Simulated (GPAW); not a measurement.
Computed results, one entry a study.

### wurtzite (GaN)₁₋ₓ(InN)ₓ at x = 0.75: the N K absorption edge

The cell holds 16 atoms: 6 In, 8 N and 2 Ga. Its edges and angles: a = 6.912 Å, b = 5.986 Å, c = 5.574 Å, α = 90.0°, β = 90.0°, γ = 90.0°. 16-atom wurtzite cell, 6 of 8 Ga sites taken by In at random, lattice constants typed for the ends and interpolated (Vegard), atoms relaxed.

```
method                                          : X-ray absorption from dipole matrix elements to empty bands, plane-wave PAW LDA (and 2 further levels or steps)
program                                         : GPAW 26.7.0
settings of one run                             : absorber element N, edge K, core hole XCH, cutoff 500 eV, 3×3×3 k-mesh, smearing width 0.1 eV, charge keyword -1 e, hole distance 5.574 Å, k mesh spectrum 4×4×4, empty bands 119, core width tabulated 0.1163 eV
cost                                            : 6 runs, 15 min in all on 4 MPI ranks of Arm Neoverse V2, shared host (the runs of this entry)
notes                                           : The holes are only 5.6 Å apart, so the shape is probably not converged with cell size; no larger cell was run here. The mesh is coarse (0.28 Å⁻¹ between points), so small maxima may be mesh ripples.
absorber and edge                               : N K, atom 2 of the ground-state input (counted from 1)
surroundings                                    : 1 Ga at 1.99 Å, 1 In at 2.16 Å and 2 In at 2.17 Å (distorted tetrahedral)
highest intensity below 16 eV                   : 3.5 eV above the zero, height 2.95
photon energy of the zero, with the added terms : 393.7 eV (raw 401.5 eV; LDA puts this hole about 4 eV below PBE, itself good to a few eV)
```

The N K edge of atom 2, with 1 Ga at 1.99 Å, 1 In at 2.16 Å and 2 In at 2.17 Å (distorted tetrahedral), has its highest intensity of the first 16 eV at 3.5 eV above the zero, near 397 eV in photon energy (LDA puts this hole about 4 eV below PBE, itself good to a few eV), 2.9 times the mean level of the first 20 eV (Gaussian full width 0.9 eV up to 4 eV, rising linearly to 3.5 eV at 25 eV). At the N K edge of atom 2 polarisation matters most near 3.6 eV, where the curves differ by 1.6 on this scale.

[Logs are printed without paths, hosts, clocks, repeated set-up lines and the standing remarks that a program may print on its own settings, such as how far it seeks lower states.]

[Hosts, paths, dates, database ids (printed as entryN), source tags and the programs' standing remarks are cut or masked in the printed files.]

[Lists of maxima count a maximum above −3 eV only where it reaches 4 % of the highest in the window and stands out from its surroundings by 2 % of it (1.5 % where it reaches 55 %); shoulders and weaker maxima are passed over, and of the rest the first, up to two pre-edge ones and the few strongest are named.]
